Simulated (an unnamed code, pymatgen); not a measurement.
# BeGeBi₂: how the pattern answers Be on site 3 exchanged with Bi on site 1

Space group I-42d (no. 122), a = 6.1105 Å, c = 12.3716 Å.

| site | atom | x | y | z |
| --- | --- | --- | --- | --- |
| 8d | Bi | 0.2856 | 3/4 | 1/8 |
| 4a | Ge | 0 | 1/2 | 1/4 |
| 4b | Be | 1/2 | 0 | 1/4 |

A made-up structure: cell and coordinates come from a PBE relaxation of a made-up starting structure.

The pattern is calculated, not measured: kinematic powder X-ray diffraction, neutral independent atoms without anomalous dispersion, Lorentz-polarisation factor of an unpolarised beam without monochromator (pymatgen; no thermal factor).

Radiation: Cu Kα1 X-rays, λ = 1.54056 Å; lines of intensity 0.1 or more. Sites are counted in the order of the table. The series: Be on site 3 exchanged with Bi on site 1. At x = 0.5 the mixed sites hold 0.75 Bi, 0.25 Be (multiplicity 8); 0.5 Be, 0.5 Bi (multiplicity 4), and the other members scale with x.

The cell is held, so positions stay and only intensities move (strongest line of each pattern = 100).

```csv
2θ (°),hkl,x = 0,0.02,0.15,0.25,0.5
16.16,101,<0.1,<0.1,0.4,1.3,6.7
25.12,112,100.0,100.0,100.0,100.0,100.0
26.05,103,4.9,4.6,3.0,1.9,0.1
28.84,004,11.5,11.1,8.5,6.6,2.4
29.21,200,19.6,18.9,14.3,10.9,3.6
32.66,202,0.1,0.1,0.1,0.1,<0.1
33.56,211,9.7,9.4,7.5,6.1,3.6
39.25,105,1.7,1.6,1.0,0.6,<0.1
39.53,213,3.0,2.9,2.9,3.0,3.9
41.51,204,36.3,36.9,40.6,43.4,49.4
41.78,220,16.4,16.6,18.4,19.7,22.8
```

Among lines that reach an intensity of 2 and stay in both lists, at x = 0.5 220 rises most in proportion (16.4 to 22.8) and 103 falls most (4.9 to 0.1). Each list is scaled to its own strongest line, so a change of that line moves all others; ratios of lines are what counts.

The contrast between Be and Bi is 79 electrons for X-rays and 0.74 fm for neutrons (7.79 and 8.532 fm).

The same ends with neutrons of λ = 2.0775 Å (isotropic B of 0.89 Å² (Bi), 1.22 Å² (Ge) and 1.7 Å² (Be)), 2θ from 0° to 80°, the lines of either list (24 at most); a dash means under 0.1:

| 2θ (°) | hkl | x = 0 | 0.5 |
| --- | --- | --- | --- |
| 21.86 | 101 | 1.1 | 1.5 |
| 34.10 | 112 | 100.0 | 100.0 |
| 35.38 | 103 | 0.9 | 0.6 |
| 45.82 | 211 | 4.1 | 3.5 |
| 53.86 | 105 | 0.4 | 0.3 |
| 54.26 | 213 | 2.5 | 2.6 |
| 57.10 | 204 | 73.9 | 74.0 |
| 57.48 | 220 | 34.6 | 34.7 |
| 62.24 | 301 | 2.1 | 1.7 |
| 65.04 | 310 | 0.2 | 0.1 |
| 67.86 | 116 | 28.2 | 28.2 |
| 68.55 | 312 | 49.9 | 50.2 |
| 68.99 | 215 | 1.7 | 1.7 |
| 69.33 | 303 | 1.2 | 1.4 |
| 75.44 | 107 | - | 0.1 |
| 76.44 | 321 | 3.4 | 3.5 |
| 78.67 | 314 | 0.2 | 0.2 |

Wall times in the study that this comes from, which may hold more runs than are used here (BeGeBi2), all on 4 threads of Arm Neoverse V1, shared host:

| program | run | level | atoms | k-mesh | cutoff | runs | wall time |
| --- | --- | --- | --- | --- | --- | --- | --- |
| pymatgen | X-ray powder pattern | – | – | – | – | 4 | 1.4 s each |
| pymatgen | neutron powder pattern | – | – | – | – | 2 | 1.4 to 1.5 s each |
| unnamed code | cell relaxation | PBE | 8 | 6×6×6 | 420 eV | 1 | 48 s |

[Logs are printed without paths, hosts, clocks, repeated set-up lines and the standing remarks that a program may print on its own settings, such as how far it seeks lower states.]

[A formula made up here can match a known compound.]
